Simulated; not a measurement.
## ScI3 monolayer: gap against applied field, fitted and tested on a withheld row

System: ScI3 monolayer, 6 I and 2 Sc in the cell. Cell as run: a = 7.146, b = 7.146, c = 21.355 Å, angles 90.0, 90.0, 120.0°, 8 atoms. From the study “ScI3 monolayer in a perpendicular field”.

Method: plane-wave DFT, PBE-D3(BJ), built-in PAW; response to a field along the normal, atoms held. The program's warnings: xc potential rough in thin density. Semilocal functionals give gaps that are too small, and excitons are not included. The field series itself is without spin-orbit coupling.

The smaller of the gaps on the path and on the k-mesh, counted as 0 under 0.03 eV.

Results; the value marked ? is withheld:

| applied field (V/Å) | gap (eV) |
| --- | --- |
| -0.2 | 2.0409 |
| -0.1 | 2.0422 |
| 0 | 2.0426 |
| 0.1 | 2.0422 |
| 0.2 | ? |
| 0.35 | 2.0375 |

Choose a law, fit it, and give the withheld gap (applied field = 0.2 V/Å).

**Law.** A field shifts band edges to first order where they sit on different layers and to second order through mixing, so the gap is fitted as a parabola in the field. In symbols, E_g = c0 + c1 F + c2 F², with gap in eV.

**Fit.** Least squares on 5 rows gives c0 = 2.04261, c1 = 1.0625e-4 and c2 = -0.042038.

| applied field (V/Å) | computed | fit | computed − fit |
| --- | --- | --- | --- |
| -0.2 | 2.0409 | 2.04091 | -0.00001 |
| -0.1 | 2.0422 | 2.04218 | 0.00002 |
| 0 | 2.0426 | 2.04261 | -0.00001 |
| 0.1 | 2.0422 | 2.04220 | 0.00000 |
| 0.35 | 2.0375 | 2.03750 | 0.00000 |

The linear term is 1.1e-4 eV per V/Å and the quadratic one -0.042 eV per (V/Å)².

**Prediction.** At applied field = 0.2 V/Å the law predicts 2.04095 eV. The computed value is 2.0409 eV, within one unit of its last digit of the prediction. The row lies between fitted rows, so this is an interpolation. The miss is of the size of the rounding of the printed values.

Measured cost of this study's runs, whether or not they are used above (PBE-D3(BJ), ScI3, 8 atoms, k-mesh 6×6×1, cutoff 420 eV), all on 8 threads of Arm Neoverse V2, shared host:

| run | runs | wall time |
| --- | --- | --- |
| SCF, bands and DOS | 2 | 29 to 31 s each |
| SCF and bands | 4 | 24 s each |

[Hosts, paths, dates, database ids (printed as entryN), source tags and the programs' standing remarks are cut or masked in the printed files.]

[Maps of the electrostatic potential energy from the program leave out the sawtooth potential of an applied field or a dipole correction, so their vacuum need not be flat; planar profiles and work functions include it.]
